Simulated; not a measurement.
# Zr2CO2 monolayer: phonon inputs changed, part 2 of 2

Aim: a phonon run on Zr2CO2 monolayer at the usual settings, then tests of other inputs against it.

DFT PBEsol, scalar-relativistic, plane waves, PAW; PAW set soft_1.

So far. Step 2 (Modes at Γ): Before it was imposed, the acoustic sum rule was missed by 9.6e-5 eV/Å² and the charge sum rule by 0.0023 e. Small misses are needed for a sound result but don't prove that mesh and cutoff are converged. The lowest optical mode is real, 115 cm⁻¹.

**3. Response at finite wavevector**

Stability and thermal properties need the whole zone. Linear response on a 6×6×1 q mesh gives force constants as far as a supercell of that size would, and the tensors from the zone-centre run are typed in so that the long-range dipole term is interpolated apart.

Contents of input.yaml:

```yaml
crystal:
  lattice:
    - [3.2785835253, 0.0, 0.0]
    - [-1.6392917626, 2.8393366213, 0.0]
    - [0.0, 0.0, 32.6]
  atoms:
    - { symbol: C, position: [0.0, 0.0, 0.3067484663] }
    - { symbol: Zr, position: [0.3333333333, 0.6666666667, 0.3493227507] }
    - { symbol: Zr, position: [0.6666666667, 0.3333333333, 0.2641741818] }
    - { symbol: O, position: [0.6666666667, 0.3333333333, 0.3772938616] }
    - { symbol: O, position: [0.3333333333, 0.6666666667, 0.2362030709] }
  periodic: [true, true, false]
kpoints:
  mp_grid: { grid: [12, 12, 1] }
hamiltonian:
  xc: pbesol
  pseudopotentials: { kind: paw, paw: { folder: soft_1 }, xc_functional: pbe }
scf:
  occupations: { method: fixed }
output:
  eigenvalues: true
phonons:
  method: dfpt
  qmesh: [6, 6, 1]
  temperatures: { t_max: 1000, t_step: 50 }
  qpath:
    path:
      - [0.0, 0.0, 0.0]
      - [0.5, 0.0, 0.0]
      - [0.33333333, 0.33333333, 0.0]
      - [0.0, 0.0, 0.0]
    npoints: 10
  isolated: true
  non_analytic_term:
    high_frequency_dielectric_tensor: [[3.3689, 0.0, 0.0], [0.0, 3.3689, 0.0], [0.0, 0.0, 1.1703]]
    born_effective_charges:
      - { species: C, tensor: [[-5.2581, 0.0, 0.0], [0.0, -5.2581, 0.0], [0.0, 0.0, -0.3303]] }
      - { species: Zr, tensor: [[6.2971, 0.0, 0.0], [0.0, 6.2971, 0.0], [0.0, 0.0, 0.5714]] }
      - { species: Zr, tensor: [[6.2971, 0.0, 0.0], [0.0, 6.2971, 0.0], [0.0, 0.0, 0.5714]] }
      - { species: O, tensor: [[-3.6681, 0.0, 0.0], [0.0, -3.6681, 0.0], [0.0, 0.0, -0.4063]] }
      - { species: O, tensor: [[-3.6681, 0.0, 0.0], [0.0, -3.6681, 0.0], [0.0, 0.0, -0.4063]] }
    source: "zone-centre run at this cell"
```

On the command line:

```bash
$ dft run input.yaml --threads 4 --pin off --max-ram 16384MiB --backend cpu --events-out ev --progress --plain --runs-dir out
```

Numbers of over 12 decimals in the logs are rounded to 6 here.

What it wrote:

```text
Warning: phonons: the dynamical matrix that this run interpolates holds no multipole term above the dipole-dipole one, and a site of this crystal is no centre of inversion, so its interpolated transverse optical and acoustic branches and sound speeds can stay off near Gamma, and the density of states and the thermodynamics with them. What a run solves at a wave vector of phonons.qpoints, Gamma apart, where the deck admits one, is free of this, and under fd what a larger phonons.supercell samples
[...]
Crystal: 5 atoms, lattice volume = 303.473 Å³
Basis set: ecut = 420 eV, 6073 PW (Γ), exchange–correlation on 48×48×450 points (8 copies of the dense FFT grid, shifted against one another)
Bands: 25, of which v1, the nominal top of the filled ones, is band 20 counted from 1 (19 counted from 0)
Symmetry: 12 space group operations
k-points: 19 of 144 (irreducible under 6 space group operations, time reversal used)
[...]
SCF iter   1: F=—  HF=-9637.961412 eV  |F-HF|=—  |Δ(HF+E_count)|=         —  Δρ=7.49e-2  dr2=2.26e1  ethr=3.10e-3  ⟨swp⟩=7.9  Hψ=2954  notcnv=0  defer=51
[...]
SCF iter  14: F=-9631.951258 eV  HF=-9631.951258 eV  |F-HF|=7.28e-12  |Δ(HF+E_count)|=  9.82e-11  Δρ=6.63e-8  dr2=8.88e-12  ethr=1.00e-12  ⟨swp⟩=23.8  Hψ=4814  notcnv=0
SCF 1 converged in 14 iterations: F = -9631.951258 eV  dr2 = 8.88e-12
[...]
NSCF: frozen V_eff on 19 k-points
[...]
DFPT response loops at q = (0, 0, 0) (fractional): preconditioner auto → none (the input reference at scf.mixing.eps_inf says where Resta's filter doesn't serve); β = 0.50; Broyden in place of MSR1
[...]
SCF converged after 14 iterations
Free energy (F): -9631.951258 eV
[...]
Internal energy: -9631.951258 eV  (E = F + TS)
E sigma→0 (E₀):  -9631.951258 eV
Fermi energy:    -5.346468 eV
[...]
--- Band table (eV; the first three rows and the last of 19) ---
  k-point 0: bands = [... 16 lower, -9.6226, -6.5726, -5.3465, -5.3465, -3.5168, -3.5168, -3.0734, -2.0542, ... 1 higher]
  k-point 1: bands = [... 16 lower, -9.5076, -6.4415, -5.9052, -5.6172, -3.5225, -3.1808, -2.9730, -2.0149, ... 1 higher]
  k-point 2: bands = [... 16 lower, -9.2616, -6.9218, -6.2688, -6.0628, -3.8477, -2.6365, -2.5253, -1.7568, ... 1 higher]
  k-point 18: bands = [... 16 lower, -9.0761, -7.6711, -7.6328, -7.6328, -3.2250, -2.2562, -2.2562, -1.4264, ... 1 higher]
--- Phonons (Γ-DFPT): 10 representative perturbations + reference (Σ response iterations 42) ---
  ASR residual: 7.890e-5 → 0.000e0 eV/Å²; symmetrization residual: 5.119e-6 eV/Å²
[...]
ASR residual per site (eV/Å²): 7.89e-5 3.60e-5 3.49e-5 5.30e-5 5.46e-5
[...]
--- Phonons (arbitrary-q DFPT): 7 irreducible q on the 6×6×1 mesh ---
  q = [0.0000, 0.0000, 0.0000] (star 1, of the zone-centre solve; hermiticity 3.81e-7, symmetrization 3.72e-11, taken by the last average 4.07e-8): -0.00 0.00 0.00 114.69 114.69 230.81 290.16 290.16 424.52 424.52 494.01 494.01 518.47 524.03 700.25
  q = [0.0000, 0.1667, 0.0000] (star 6, 15 solved perturbations on 78 of 144 k-point pairs; hermiticity 4.35e-7, symmetrization 9.61e-11, taken by the last average 5.37e-8): 58.29 86.21 127.75 148.16 171.21 222.09 324.28 366.52 411.92 464.33 496.01 502.22 509.17 632.09 680.87
[...]
q = [0.1667, 0.1667, 0.0000] (star 6, 10 solved perturbations in 1110 linear systems a pass and spin channel, the states on 144 of 144 k-point pairs; hermiticity 2.24e-7, symmetrization 1.19e-10, taken by the last average 7.41e-8): 108.06 134.37 160.92 199.05 214.83 247.77 352.06 376.69 408.37 431.23 476.68 494.62 520.54 645.70 652.95
[...]
sum rule: each row above includes the acoustic sum rule's correction from the zone centre's row sums; it moved no ω² by more than (1.34 cm⁻¹)²
  mesh force constants: q→R imaginary residual 9.28e-19; ASR residual 7.890e-5 → 0.000e0 eV/Å²; symmetrization residual 1.776e-14 eV/Å²
  interpolated dispersion: 31 rows × 15 modes
  density of states and harmonic sums: on the 24×24×1 q-mesh, interpolated from the force constants of a 6×6×1 supercell (with the dipole–dipole term of supplied tensors)
  largest difference from the sums on the solved wave vectors: F 2.20e-2 eV, S 2.88e-5 and C_V 6.64e-6 eV/K
  zero-point energy: 0.338575 eV/cell   skipped modes (ω ≤ 0): 3   left out of the sums: 3.47e-4 of the cell's modes: C_V's classical limit lies that fraction below 3 k_B per atom; for a crystal, a wire or a layer, F and S can be off by more, and a phonons.interpolated_qmesh denser along its periods is the remedy for the sampling
```

It took 21 min on 4 threads of Arm Neoverse V2, shared host; peak memory 2.6 GiB; 82 min of CPU time.

This step gave:

* sum-rule residual before enforcement: 7.89e-5 eV/Å²
* lowest frequency on the path: 0 cm⁻¹
* highest frequency on the path or at a solved wavevector: 700.2 cm⁻¹
* mean frequency: 363.9 cm⁻¹
* lowest mode on the q mesh (acoustic modes at Γ apart): 58.29 cm⁻¹
* zero-point energy per atom: 67.71 meV
* heat capacity at 300 K: 19.02 J/(mol atoms K)
* vibrational entropy at 300 K: 18.00 J/(mol atoms K)

Frequencies (cm⁻¹) solved at each irreducible wavevector; negative means imaginary. Frequencies by wavevector, by row:

| q in reciprocal lattice units | star | mode 1 | mode 2 | mode 3 | mode 4 | mode 13 | mode 14 | mode 15 |
| --- | --- | --- | --- | --- | --- | --- | --- | --- |
| 0 0 0 | 1 | 0 | 0 | 0 | 114.7 | 518.5 | 524 | 700.2 |
| 0 0.1667 0 | 6 | 58.3 | 86.2 | 127.8 | 148.2 | 509.2 | 632.1 | 680.9 |
| 0 0.3333 0 | 6 | 122.4 | 138 | 154.8 | 191.3 | 498 | 625.8 | 665.3 |
| 0 -0.5 0 | 3 | 147.7 | 154.6 | 163.8 | 166.6 | 508.2 | 580.4 | 670.2 |
| 0.1667 0.1667 0 | 6 | 108.1 | 134.4 | 160.9 | 199.1 | 520.5 | 645.7 | 653 |
| 0.1667 0.3333 0 | 12 | 135.4 | 166.8 | 170.8 | 207 | 546.6 | 599.5 | 654.4 |
| 0.3333 0.3333 0 | 2 | 149.2 | 149.2 | 187.1 | 261.3 | 567.3 | 619 | 619 |

Symmetry leaves 7 wavevectors to solve. The lowest mode among them, the acoustic zeros apart, lies at q = (0, 0.167, 0) and is real, 58.3 cm⁻¹.

**4. Test: finite displacements in the unit cell alone**

The change under test: finite displacements in the unit cell alone. Against the base run the input also has no typed dielectric and Born tensors and a cap on SCF iterations.

This step: DFT PBEsol, scalar-relativistic, plane waves, PAW.

input.yaml, the sections that differ from step 3:

```yaml
scf:
  occupations: { method: fixed }
  max_iter: 90
phonons:
  method: fd
# crystal, kpoints, hamiltonian, output: as in step 3
```

What it wrote:

```text
Error: invalid value for `phonons.supercell`: required by the finite-displacement method on a deck with neither qmesh nor qpoints — the diagonal repeat sets the real-space truncation of the force constants; set supercell: [n1, n2, n3], or qmesh: [n1, n2, n3] to solve the wavevectors of that mesh each in its own smallest supercell, or method: dfpt for the supercell-free response
```

Run time: 0.02 s. Hardware: 4 threads; peak memory 0.033 GiB.

The program refused the input before any cycle.

The program's message: “Error: invalid value for `phonons.supercell`: required by the finite-displacement method on a deck with neither qmesh nor qpoints — the diagonal repeat sets the real-space truncation of the force cons …”

The fault put into the input: finite displacements without a supercell.

**5. Test: listed wavevectors**

The change under test: listed wavevectors. Wavevectors can be solved one by one, with no interpolation. Against the base run the input also has no typed dielectric and Born tensors.

This step: DFT PBEsol, scalar-relativistic, plane waves, PAW; PAW set soft_1.

input.yaml: that of step 4 with these lines changed.

```diff
@@ -19,3 +19,2 @@
   occupations: { method: fixed }
-  max_iter: 90
 output:
@@ -23,2 +22,3 @@
 phonons:
-  method: fd
+  method: dfpt
+  qpoints: [[0.5, 0, 0], [0.5, 0.5, 0], [0.25, 0, 0]]
```

What it wrote:

```text
[...]
Crystal: 5 atoms, lattice volume = 303.473 Å³
Basis set: ecut = 420 eV, 6073 PW (Γ), exchange–correlation on 48×48×450 points (8 copies of the dense FFT grid, shifted against one another)
Bands: 25, of which v1, the nominal top of the filled ones, is band 20 counted from 1 (19 counted from 0)
Symmetry: 12 space group operations
k-points: 19 of 144 (irreducible under 6 space group operations, time reversal used)
[...]
SCF iter   1: F=—  HF=-9637.961412 eV  |F-HF|=—  |Δ(HF+E_count)|=         —  Δρ=7.49e-2  dr2=2.26e1  ethr=3.10e-3  ⟨swp⟩=7.9  Hψ=2954  notcnv=0  defer=51
[...]
SCF iter  14: F=-9631.951258 eV  HF=-9631.951258 eV  |F-HF|=7.28e-12  |Δ(HF+E_count)|=  9.82e-11  Δρ=6.63e-8  dr2=8.88e-12  ethr=1.00e-12  ⟨swp⟩=23.8  Hψ=4814  notcnv=0
SCF 1 converged in 14 iterations: F = -9631.951258 eV  dr2 = 8.88e-12
[...]
SCF converged after 14 iterations
Free energy (F): -9631.951258 eV
[...]
Internal energy: -9631.951258 eV  (E = F + TS)
E sigma→0 (E₀):  -9631.951258 eV
Fermi energy:    -5.346468 eV
[...]
--- Band table (eV; the first three rows and the last of 19) ---
  k-point 0: bands = [... 16 lower, -9.6226, -6.5726, -5.3465, -5.3465, -3.5168, -3.5168, -3.0734, -2.0542, ... 1 higher]
  k-point 1: bands = [... 16 lower, -9.5076, -6.4415, -5.9052, -5.6172, -3.5225, -3.1808, -2.9730, -2.0149, ... 1 higher]
  k-point 2: bands = [... 16 lower, -9.2616, -6.9218, -6.2688, -6.0628, -3.8477, -2.6365, -2.5253, -1.7568, ... 1 higher]
  k-point 18: bands = [... 16 lower, -9.0761, -7.6711, -7.6328, -7.6328, -3.2250, -2.2562, -2.2562, -1.4264, ... 1 higher]
[...]
ASR residual: 7.890e-5 → 0.000e0 eV/Å²; symmetrization residual: 5.119e-6 eV/Å²
[...]
ASR residual per site (eV/Å²): 7.89e-5 3.60e-5 3.49e-5 5.30e-5 5.46e-5
[...]
non-analytic LO–TO correction: not included (Born effective charges unavailable; polar crystals: no LO–TO splitting at Γ)
--- Phonons (arbitrary-q DFPT): 3 explicit q-points ---
  q = [0.5, 0, 0] (10 solved perturbations in 585 linear systems a pass and spin channel, the states on 74 of 144 k-point pairs; hermiticity 1.85e-7, symmetrization 4.98e-11, taken by the last average 5.45e-8): 147.65 154.61 163.78 166.64 256.28 324.82 373.37 398.75 410.03 445.11 453.44 485.89 508.18 580.36 670.25
[...]
```

The job ended after 7.7 min (4 threads; peak memory 2.6 GiB).

Frequencies (cm⁻¹) solved at each listed wavevector; negative means imaginary. Points related by symmetry give equal rows. Frequencies by wavevector, by row:

| q in reciprocal lattice units | mode 1 | mode 2 | mode 3 | mode 4 | mode 13 | mode 14 | mode 15 |
| --- | --- | --- | --- | --- | --- | --- | --- |
| 0.5 0 0 | 147.7 | 154.6 | 163.8 | 166.6 | 508.2 | 580.4 | 670.2 |
| 0.5 0.5 0 | 147.7 | 154.6 | 163.8 | 166.6 | 508.2 | 580.4 | 670.2 |
| 0.25 0 0 | 98.2 | 116.7 | 141.6 | 194.9 | 504.9 | 640.2 | 667.1 |

Without the LO-TO term. Patterns of degenerate modes are one choice out of their space. The modes at Γ (shares of kinetic energy by element, %):

| mode | frequency (cm⁻¹) | symmetry | C % | Zr % | O % |
| --- | --- | --- | --- | --- | --- |
| 1 | 0.0 | acoustic | 5 | 81 | 14 |
| 2 | 0.0 | acoustic | 5 | 81 | 14 |
| 3 | 0.0 | acoustic | 5 | 81 | 14 |
| 4 | 114.7 | Eg | 0 | 92 | 8 |
| 5 | 114.7 | Eg | 0 | 92 | 8 |
| 6 | 230.8 | A1g | 0 | 80 | 20 |
| 7 | 290.2 | Eu | 32 | 19 | 49 |
| 8 | 290.2 | Eu | 32 | 19 | 49 |
| 9 | 424.5 | Eg | 0 | 8 | 92 |
| 10 | 424.5 | Eg | 0 | 8 | 92 |
| 11 | 494.0 | Eu | 62 | 0 | 37 |
| 12 | 494.0 | Eu | 62 | 0 | 37 |
| 13 | 518.5 | A2u | 0 | 14 | 86 |
| 14 | 524.0 | A1g | 0 | 20 | 80 |
| 15 | 700.2 | A2u | 95 | 5 | 0 |

Solved one by one, the lowest modes are 147.7 cm⁻¹ at q = (0.5, 0, 0), 147.7 cm⁻¹ at q = (0.5, 0.5, 0) and 98.2 cm⁻¹ at q = (0.25, 0, 0).

**6. Summary of results**

* highest optical mode at the zone centre (no LO-TO term), base: 700 cm⁻¹
* lowest optical zone-centre mode, base: 115 cm⁻¹
* highest optical mode at the zone centre (no LO-TO term), listed wavevectors: 700 cm⁻¹
* lowest optical zone-centre mode, listed wavevectors: 115 cm⁻¹

In words: With finite displacements in the unit cell alone the run was refused at the start: finite displacements without a supercell. Solved one by one, the lowest modes are 147.7 cm⁻¹ at q = (0.5, 0, 0), 147.7 cm⁻¹ at q = (0.5, 0.5, 0) and 98.2 cm⁻¹ at q = (0.25, 0, 0). In a sheet or slab the interpolated bending branch near Γ is rough, since the rotational sum rule isn't imposed. Dielectric tensors refer to the cell with its vacuum. The PAW files were made for PBE and serve the other functionals too. The starting cell was built on a prototype and not taken from a measurement. These are harmonic frequencies at zero temperature: anharmonic shifts, linewidths and thermal expansion are left out.

[Logs are printed without paths, hosts, clocks, repeated set-up lines and the standing remarks that a program may print on its own settings, such as how far it seeks lower states.]

[Hosts, paths, dates, database ids (printed as entryN), source tags and the programs' standing remarks are cut or masked in the printed files.]
